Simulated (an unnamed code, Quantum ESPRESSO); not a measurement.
## MnV in the B2 ordering: electron–phonon coupling with Quantum ESPRESSO

Aim: mode couplings and λ of MnV in the B2 ordering by double-delta sums in Quantum ESPRESSO. The first relaxation steps of the session are not shown, so no cell shown is the starting entry, unless a step says so.

Program: the unnamed code and Quantum ESPRESSO 7.5. Level of theory: DFT PBEsol, scalar-relativistic, plane waves, PAW, in the first sound run; inputs show where later runs differ. Results are calculated unless marked as measured.

The structure was built from a prototype and need not be the compound's stable phase.

## Step 1: The cell after earlier relaxation steps

Symmetry: Pm-3m, No. 221, cubic system. Conventional cell: a = 2.839 Å, b = 2.839 Å, c = 2.839 Å, α = 90.00°, β = 90.00°, γ = 90.00°. Mn has 8 V at 2.46 Å nearest. Nearest to V lie 8 Mn at 2.46 Å. Farther neighbours are not listed.

## Step 2: Relaxing cell and atoms

The structure is brought to rest under this functional. Earlier relaxation steps are not shown.

input.yaml

```yaml
crystal:
  lattice:
    - [2.8386343466, 0.0, 0.0]
    - [0.0, 2.8386343466, 0.0]
    - [0.0, 0.0, 2.8386343466]
  atoms:
    - { symbol: Mn, position: [0.0, 0.0, 0.0] }
    - { symbol: V, position: [0.5, 0.5, 0.5] }
kpoints:
  mp_grid: { grid: [10, 10, 10] }
hamiltonian:
  xc: pbesol
scf:
  occupations: { method: gaussian, width: 0.1 }
output:
  forces: true
  stress: true
  eigenvalues: true
relax:
  adjacent_minimum: "off"
  f_tol: 0.005
  max_steps: 80
  cell: { stress_tol: 0.05 }
```

Launch:

```console
$ dft run input.yaml --threads 4 --pin off --max-ram 8192MiB --backend cpu --events-out ev --progress --plain --runs-dir out
```

Numbers of over 12 decimals in the logs are rounded to 6 here.

The program printed:

```text
[the first part of the log is left out]
  E_xc         = -246.117639
  E_vxc        = -314.974707  (∫ρ·V_xc dr)
  E_paw        = -2352.698766  (= ΣΔE_a)
  E_vpaw       = -488.803971  (= ΣTr[D̂ρ^β])
  E_aug_tail   = 0.000282  (compensation charges beyond the density's cutoff)
  E_ewald      = -3631.345654
  E_core_change = 0.319329  (= ΣΔE_core)
  E_smearing   = -0.003859  (= −TS)
  E_closure    = -0.000000  (closes the sum)
  Σ components = -6754.688768   (vs F -6754.688768, Δ=0.00e0)
--- Forces (eV/Å), atoms counted from 1 ---
  atom   1  Mn     0.00000000    -0.00000000     0.00000000
  atom   2  V     -0.00000000     0.00000000     0.00000000
  max |Σ_I F_I| component: 2.24e-29 eV/Å
--- Stress (GPa, compression-positive) ---
       -0.000015      -0.000000      -0.000000
       -0.000000      -0.000015       0.000000
       -0.000000       0.000000      -0.000015
  P = ⅓ Tr σ = -0.0000 GPa (-0.000 kbar)
--- Band table (eV; the first three rows and the last of 56) ---
  k-point 0: bands = ["-59.2072", "-44.3523", "-28.0547", "-28.0547", "-28.0547", "-18.1562", "-18.1562", "-18.1562", "11.7596", "15.2638", "15.2638", "18.7503", "18.7503", "18.7503", "20.9292", "20.9292", "22.5195", "22.5195"]
  k-point 1: bands = ["-59.2061", "-44.3498", "-28.0642", "-28.0531", "-28.0531", "-18.1868", "-18.1555", "-18.1555", "11.9834", "15.3796", "15.3944", "18.7385", "18.7385", "18.8205", "20.7700", "20.9899", "22.2156", "22.2156"]
  k-point 2: bands = ["-59.2032", "-44.3432", "-28.0890", "-28.0490", "-28.0490", "-18.2664", "-18.1536", "-18.1536", "12.6262", "15.7201", "15.7288", "18.7223", "18.7223", "19.0222", "20.3143", "21.1527", "21.5122", "21.5122"]
  k-point 55: bands = ["-59.1754", "-44.2599", "-28.1395", "-28.1395", "-28.1395", "-18.4046", "-18.4046", "-18.4046", "17.3449", "17.3449", "17.3449", "17.3690", "17.3690", "17.3690", "20.5493", "20.5493", "22.2580", "22.2580"]
--- Relaxed structure (3 steps of the walk, 3 accepted, 1 SCFs on fresh bases) ---
  F+E_penalty+E_count = -6754.68876753 eV   max|allowed force component| = 1.193e-29 eV/Å   (the final SCF, on the basis selected at the relaxed cell)
  cell:  # Å, volume = 22.8225 Å³
    - [2.836532, 0, 0]
    - [0, 2.836532, 0]
    - [0, 0, 2.836532]
  atoms:
    - { symbol: Mn, position: [0, 0, 0] }
    - { symbol: V, position: [0.5, 0.5, 0.5] }
```

It took 1.9 s on 4 threads of Arm Neoverse V2, shared host; peak memory 0.34 GiB.

Little changed from the start: no atom moved by 0.005 Å and no cell edge by 0.1 %.

This step gave:

```
pressure          : -1.52e-5 GPa
volume per atom   : 11.41 Å³
metallic on mesh  : yes
gap on the k-mesh : 0 eV
```

The largest force is now zero by symmetry and the largest stress component 1.5e-5 GPa.

## Step 3: Second program, ground state

ph.x needs a tightly converged ground state on the same k mesh; the cell is that of the step before.

This step: DFT PBEsol, scalar-relativistic, plane waves, GBRV ultrasoft pseudopotentials (Quantum ESPRESSO 7.5).

pw.in

```
&CONTROL
  calculation = 'scf'
  prefix      = 'x'
  outdir      = './tmp'
  pseudo_dir  = './pseudo'
  tprnfor     = .true.
  tstress     = .true.
/
&SYSTEM
  ibrav       = 1
  celldm(1)   = 5.36026859
  nat         = 2
  ntyp        = 2
  ecutwfc     = 52.0
  ecutrho     = 416.0
  occupations = 'smearing'
  smearing    = 'fd'
  degauss     = 0.00734986
  nbnd        = 24
/
&ELECTRONS
  conv_thr    = 1.0d-11
  mixing_beta = 0.5
/
ATOMIC_SPECIES
 Mn     54.9380  Mn.upf
 V      50.9415  V.upf
ATOMIC_POSITIONS crystal
 Mn     0.000000000   0.000000000   0.000000000
 V      0.500000000   0.500000000   0.500000000
K_POINTS automatic
 8 8 8 0 0 0
```

Launch:

```console
$ OMP_NUM_THREADS=1 mpirun -n 4 pw.x -nk 4 -in pw.in > pw.x.log
```

The program printed:

```text
Program PWSCF v.7.5

     This program is part of the open-source Quantum ESPRESSO suite
     for quantum simulation of materials; please cite
         "P. Giannozzi et al., J. Phys.:Condens. Matter 21 395502 (2009);
         "P. Giannozzi et al., J. Phys.:Condens. Matter 29 465901 (2017);
         "P. Giannozzi et al., J. Chem. Phys. 152 154105 (2020);
     in publications or presentations arising from this work. More details at

     G-vector sticks info
     --------------------
     sticks:   dense  smooth     PW     G-vecs:    dense   smooth      PW
     Sum         949     481    149                22119     7809    1419

     Using Slab Decomposition

     bravais-lattice index     =            1
     lattice parameter (alat)  =       5.3603  a.u.
     unit-cell volume          =     154.0138 (a.u.)^3
     number of atoms/cell      =            2
     number of atomic types    =            2
     number of electrons       =        28.00
     number of Kohn-Sham states=           24
     kinetic-energy cutoff     =      52.0000  Ry
     charge density cutoff     =     416.0000  Ry
     scf convergence threshold =      1.0E-11
     mixing beta               =       0.5000
     number of iterations used =            8  plain     mixing
     Exchange-correlation= SLA  PW   PSX  PSC
                           (   1   4  10   8   0   0   0)

     celldm(1)=   5.360269  celldm(2)=   0.000000  celldm(3)=   0.000000
     celldm(4)=   0.000000  celldm(5)=   0.000000  celldm(6)=   0.000000

     crystal axes: (cart. coord. in units of alat)
               a(1) = (   1.000000   0.000000   0.000000 )
               a(2) = (   0.000000   1.000000   0.000000 )
               a(3) = (   0.000000   0.000000   1.000000 )

     reciprocal axes: (cart. coord. in units 2 pi/alat)
               b(1) = (  1.000000  0.000000  0.000000 )
               b(2) = (  0.000000  1.000000  0.000000 )
               b(3) = (  0.000000  0.000000  1.000000 )

     PseudoPot. # 1 for Mn read from file:
     ./pseudo/Mn.upf
     Pseudo is Ultrasoft + core correction, Zval = 15.0
     Using radial grid of  859 points,  6 beta functions with:
                l(1) =   0
                l(2) =   0
                l(3) =   1
                l(4) =   1
                l(5) =   2
                l(6) =   2
     Q(r) pseudized with  8 coefficients,  rinner =    0.950   0.950   0.950
                                                       0.950   0.950

     PseudoPot. # 2 for V  read from file:
     ./pseudo/V.upf
     Pseudo is Ultrasoft + core correction, Zval = 13.0
     Using radial grid of  853 points,  6 beta functions with:
                l(1) =   0
                l(2) =   0
                l(3) =   1
                l(4) =   1
                l(5) =   2
                l(6) =   2
     Q(r) pseudized with  8 coefficients,  rinner =    1.100   1.100   1.100
                                                       1.100   1.100

     atomic species   valence    mass     pseudopotential
     Mn               15.00    54.93800     Mn( 1.00)
     V                13.00    50.94150     V ( 1.00)

     48 Sym. Ops., with inversion, found

   Cartesian axes

     site n.     atom                  positions (alat units)
         1        Mn     tau(   1) = (   0.0000000   0.0000000   0.0000000  )
         2        V      tau(   2) = (   0.5000000   0.5000000   0.5000000  )

     number of k points=    35  Fermi-Dirac smearing, width (Ry)=  0.0073
                       cart. coord. in units 2pi/alat
        k(    1) = (   0.0000000   0.0000000   0.0000000), wk =   0.0039062
        k(    2) = (   0.0000000   0.0000000   0.1250000), wk =   0.0234375
        k(    3) = (   0.0000000   0.0000000   0.2500000), wk =   0.0234375
        k(    4) = (   0.0000000   0.0000000   0.3750000), wk =   0.0234375
        k(    5) = (   0.0000000   0.0000000  -0.5000000), wk =   0.0117188
        k(    6) = (   0.0000000   0.1250000   0.1250000), wk =   0.0468750
        k(    7) = (   0.0000000   0.1250000   0.2500000), wk =   0.0937500
        k(    8) = (   0.0000000   0.1250000   0.3750000), wk =   0.0937500
        k(    9) = (   0.0000000   0.1250000  -0.5000000), wk =   0.0468750
        k(   10) = (   0.0000000   0.2500000   0.2500000), wk =   0.0468750
        k(   11) = (   0.0000000   0.2500000   0.3750000), wk =   0.0937500
        k(   12) = (   0.0000000   0.2500000  -0.5000000), wk =   0.0468750
        k(   13) = (   0.0000000   0.3750000   0.3750000), wk =   0.0468750
        k(   14) = (   0.0000000   0.3750000  -0.5000000), wk =   0.0468750
        k(   15) = (   0.0000000  -0.5000000  -0.5000000), wk =   0.0117188
        k(   16) = (   0.1250000   0.1250000   0.1250000), wk =   0.0312500
[...]
k(   28) = (   0.2500000   0.2500000  -0.5000000), wk =   0.0468750
        k(   29) = (   0.2500000   0.3750000   0.3750000), wk =   0.0937500
        k(   30) = (   0.2500000   0.3750000  -0.5000000), wk =   0.0937500
        k(   31) = (   0.2500000  -0.5000000  -0.5000000), wk =   0.0234375
        k(   32) = (   0.3750000   0.3750000   0.3750000), wk =   0.0312500
        k(   33) = (   0.3750000   0.3750000  -0.5000000), wk =   0.0468750
        k(   34) = (   0.3750000  -0.5000000  -0.5000000), wk =   0.0234375
        k(   35) = (  -0.5000000  -0.5000000  -0.5000000), wk =   0.0039062

     Dense  grid:    22119 G-vectors     FFT dimensions: (  36,  36,  36)

     Smooth grid:     7809 G-vectors     FFT dimensions: (  25,  25,  25)

     Check: negative core charge=   -0.000036

     Initial potential from superposition of free atoms

     starting charge      27.4988, renormalised to      28.0000

     negative rho (up, down):  6.404E-04 0.000E+00
     Starting wfcs are   23 randomized atomic wfcs +    1 random wfcs

     Self-consistent Calculation

     iteration #  1     ecut=    52.00 Ry     beta= 0.50
     Davidson diagonalization with overlap
     ethr =  1.00E-02,  avg # of iterations =  4.1

     negative rho (up, down):  7.899E-04 0.000E+00

     total energy              =    -355.47733198 Ry
     estimated scf accuracy    <       1.40320941 Ry

     iteration #  2     ecut=    52.00 Ry     beta= 0.50
     Davidson diagonalization with overlap
     ethr =  5.01E-03,  avg # of iterations =  2.4

     negative rho (up, down):  8.759E-04 0.000E+00

     total energy              =    -354.80123618 Ry
     estimated scf accuracy    <      14.85731341 Ry

     iteration #  3     ecut=    52.00 Ry     beta= 0.50
     Davidson diagonalization with overlap
[...]
iteration #  9     ecut=    52.00 Ry     beta= 0.50
     Davidson diagonalization with overlap
     ethr =  1.61E-07,  avg # of iterations =  1.0

     negative rho (up, down):  8.328E-04 0.000E+00

     total energy              =    -356.10964492 Ry
     estimated scf accuracy    <       0.00000021 Ry

     iteration # 10     ecut=    52.00 Ry     beta= 0.50
     Davidson diagonalization with overlap
     ethr =  7.33E-10,  avg # of iterations =  2.0

     negative rho (up, down):  8.328E-04 0.000E+00

     total energy              =    -356.10964494 Ry
     estimated scf accuracy    <       0.00000007 Ry

     iteration # 11     ecut=    52.00 Ry     beta= 0.50
     Davidson diagonalization with overlap
     ethr =  2.44E-10,  avg # of iterations =  1.2

     negative rho (up, down):  8.328E-04 0.000E+00

     total energy              =    -356.10964494 Ry
     estimated scf accuracy    <       0.00000002 Ry

     iteration # 12     ecut=    52.00 Ry     beta= 0.50
     Davidson diagonalization with overlap
     ethr =  5.89E-11,  avg # of iterations =  1.0

     negative rho (up, down):  8.328E-04 0.000E+00

     total energy              =    -356.10964494 Ry
     estimated scf accuracy    <          1.0E-09 Ry

     iteration # 13     ecut=    52.00 Ry     beta= 0.50
     Davidson diagonalization with overlap
     ethr =  3.62E-12,  avg # of iterations =  1.0

     negative rho (up, down):  8.328E-04 0.000E+00

     total energy              =    -356.10964494 Ry
     estimated scf accuracy    <          4.2E-10 Ry

     iteration # 14     ecut=    52.00 Ry     beta= 0.50
     Davidson diagonalization with overlap
     ethr =  1.48E-12,  avg # of iterations =  1.0

     negative rho (up, down):  8.328E-04 0.000E+00

     End of self-consistent calculation

          k = 0.0000 0.0000 0.0000 (   949 PWs)   bands (ev):

   -59.2694 -44.4078 -28.1229 -28.1229 -28.1229 -18.2184 -18.2184 -18.2184
    11.7170  15.2234  15.2234  18.7033  18.7033  18.7033  20.8815  20.8815
    22.4713  22.4713  22.4713  30.2961  30.2961  30.2961  37.1365  37.1365

          k = 0.0000 0.0000 0.1250 (   981 PWs)   bands (ev):

   -59.2677 -44.4040 -28.1375 -28.1205 -28.1205 -18.2651 -18.2173 -18.2173
    12.0647  15.4031  15.4230  18.6858  18.6858  18.8115  20.6344  20.9745
    22.0151  22.0151  22.3349  28.8527  31.0914  31.0914  37.0980  37.9156

          k = 0.0000 0.0000 0.2500 (   976 PWs)   bands (ev):

   -59.2637 -44.3948 -28.1724 -28.1146 -28.1146 -18.3768 -18.2147 -18.2147
    13.0373  15.8801  15.9255  18.6778  18.6778  19.1141  19.9465  21.0708
    21.0708  21.2058  21.9645  26.2559  33.0404  33.0404  36.9847  38.5486

          k = 0.0000 0.0000 0.3750 (   972 PWs)   bands (ev):

   -59.2597 -44.3855 -28.2071 -28.1088 -28.1088 -18.4870 -18.2120 -18.2120
    14.4005  16.1566  16.7309  18.7622  18.7622  18.9722  19.5233  20.1964
    20.1964  21.4305  21.4877  24.0722  35.5514  35.5514  36.8339  38.8006

          k = 0.0000 0.0000-0.5000 (   972 PWs)   bands (ev):

   -59.2580 -44.3817 -28.2214 -28.1063 -28.1063 -18.5323 -18.2109 -18.2109
    15.6245  15.6985  17.4892  18.1431  18.8739  18.8739  19.7672  19.7890
    19.7890  21.2158  21.4926  23.2204  36.7579  38.1847  38.1847  38.3194

          k = 0.0000 0.1250 0.1250 (   973 PWs)   bands (ev):

   -59.2661 -44.4000 -28.1391 -28.1322 -28.1182 -18.2703 -18.2549 -18.2157
[...]
k = 0.0000 0.1250 0.2500 (   979 PWs)   bands (ev):

[...]
k = 0.0000 0.1250 0.3750 (   970 PWs)   bands (ev):

[...]
k = 0.0000 0.1250-0.5000 (   976 PWs)   bands (ev):

[...]
k = 0.0000 0.2500 0.2500 (   983 PWs)   bands (ev):

[...]
k = 0.0000 0.2500 0.3750 (   966 PWs)   bands (ev):

[...]
k = 0.0000 0.2500-0.5000 (   982 PWs)   bands (ev):

[...]
k = 0.0000 0.3750 0.3750 (   972 PWs)   bands (ev):

[...]
k = 0.0000 0.3750-0.5000 (   974 PWs)   bands (ev):

[...]
k = 0.0000-0.5000-0.5000 (   992 PWs)   bands (ev):

[...]
k = 0.1250 0.1250 0.1250 (   964 PWs)   bands (ev):

[...]
k = 0.1250 0.1250 0.2500 (   978 PWs)   bands (ev):

[...]
k = 0.1250 0.1250 0.3750 (   972 PWs)   bands (ev):

[...]
k = 0.1250 0.1250-0.5000 (   966 PWs)   bands (ev):

[...]
k = 0.1250 0.2500 0.2500 (   971 PWs)   bands (ev):

[...]
k = 0.1250 0.2500 0.3750 (   977 PWs)   bands (ev):

[...]
k = 0.1250 0.2500-0.5000 (   982 PWs)   bands (ev):

[...]
k = 0.1250 0.3750 0.3750 (   977 PWs)   bands (ev):

[...]
k = 0.1250 0.3750-0.5000 (   974 PWs)   bands (ev):

[...]
k = 0.1250-0.5000-0.5000 (   992 PWs)   bands (ev):

[...]
k = 0.2500 0.2500 0.2500 (   973 PWs)   bands (ev):

[...]
k = 0.2500 0.2500 0.3750 (   978 PWs)   bands (ev):

[...]
k = 0.2500 0.2500-0.5000 (   964 PWs)   bands (ev):

[...]
k = 0.2500 0.3750 0.3750 (   984 PWs)   bands (ev):

[...]
k = 0.2500 0.3750-0.5000 (   980 PWs)   bands (ev):

[...]
k = 0.2500-0.5000-0.5000 (   988 PWs)   bands (ev):

[...]
k = 0.3750 0.3750 0.3750 (   985 PWs)   bands (ev):

[...]
k = 0.3750 0.3750-0.5000 (   982 PWs)   bands (ev):

[...]
16.6916  16.8078  17.2033  17.2775  17.7323  17.8384  20.5440  20.5817
    21.8348  22.0950  26.9780  26.9879  30.7055  30.9012  31.1713  32.3500

          k = 0.3750-0.5000-0.5000 (   976 PWs)   bands (ev):

   -59.2391 -44.3204 -28.2113 -28.2113 -28.1911 -18.4653 -18.4653 -18.4250
    16.8650  17.0138  17.0613  17.0613  17.8787  17.8787  20.4866  20.5578
    21.9838  22.2001  27.9246  27.9246  29.8411  29.8567  32.3246  32.4251

          k =-0.5000-0.5000-0.5000 (   968 PWs)   bands (ev):

   -59.2376 -44.3157 -28.2074 -28.2074 -28.2074 -18.4661 -18.4661 -18.4661
    17.3044  17.3044  17.3044  17.3222  17.3222  17.3222  20.4946  20.4946
    22.2114  22.2114  29.8728  29.8728  29.8728  30.4783  30.4783  30.7735

     the Fermi energy is    19.6165 ev

!    total energy              =    -356.10964494 Ry
     estimated scf accuracy    <          6.2E-12 Ry
     smearing contrib. (-TS)   =      -0.00215161 Ry
     internal energy E=F+TS    =    -356.10749332 Ry

     The total energy is F=E-TS. E is the sum of the following terms:
     one-electron contribution =    -119.77609580 Ry
     hartree contribution      =      76.34429318 Ry
     xc contribution           =     -45.77670772 Ry
     ewald contribution        =    -266.89898299 Ry

     convergence has been achieved in  14 iterations

     negative rho (up, down):  8.328E-04 0.000E+00

     Forces acting on atoms (cartesian axes, Ry/au):

     atom    1 type  1   force =     0.00000000    0.00000000    0.00000000
     atom    2 type  2   force =     0.00000000    0.00000000    0.00000000

     Total force =     0.000000     Total SCF correction =     0.000000

     Computing stress (Cartesian axis) and pressure

     negative rho (up, down):  8.328E-04 0.000E+00
          total   stress  (Ry/bohr**3)                   (kbar)     P=        0.25
   0.00000171   0.00000000   0.00000000            0.25        0.00        0.00
   0.00000000   0.00000171   0.00000000            0.00        0.25        0.00
   0.00000000   0.00000000   0.00000171            0.00        0.00        0.25

     Writing all to output data dir ./tmp/x.save/ :
     XML data file, charge density, pseudopotentials, collected wavefunctions

   JOB DONE.
```

This step gave:

- pressure: 0.02500 GPa

With these potentials, mesh and smearing the cell is at 0.025 GPa.

(Continued in part 2 of 7.)

[Logs are printed without paths, hosts, clocks, repeated set-up lines and the standing remarks that a program may print on its own settings, such as how far it seeks lower states.]

[Hosts, paths, dates, database ids (printed as entryN), source tags and the programs' standing remarks are cut or masked in the printed files.]
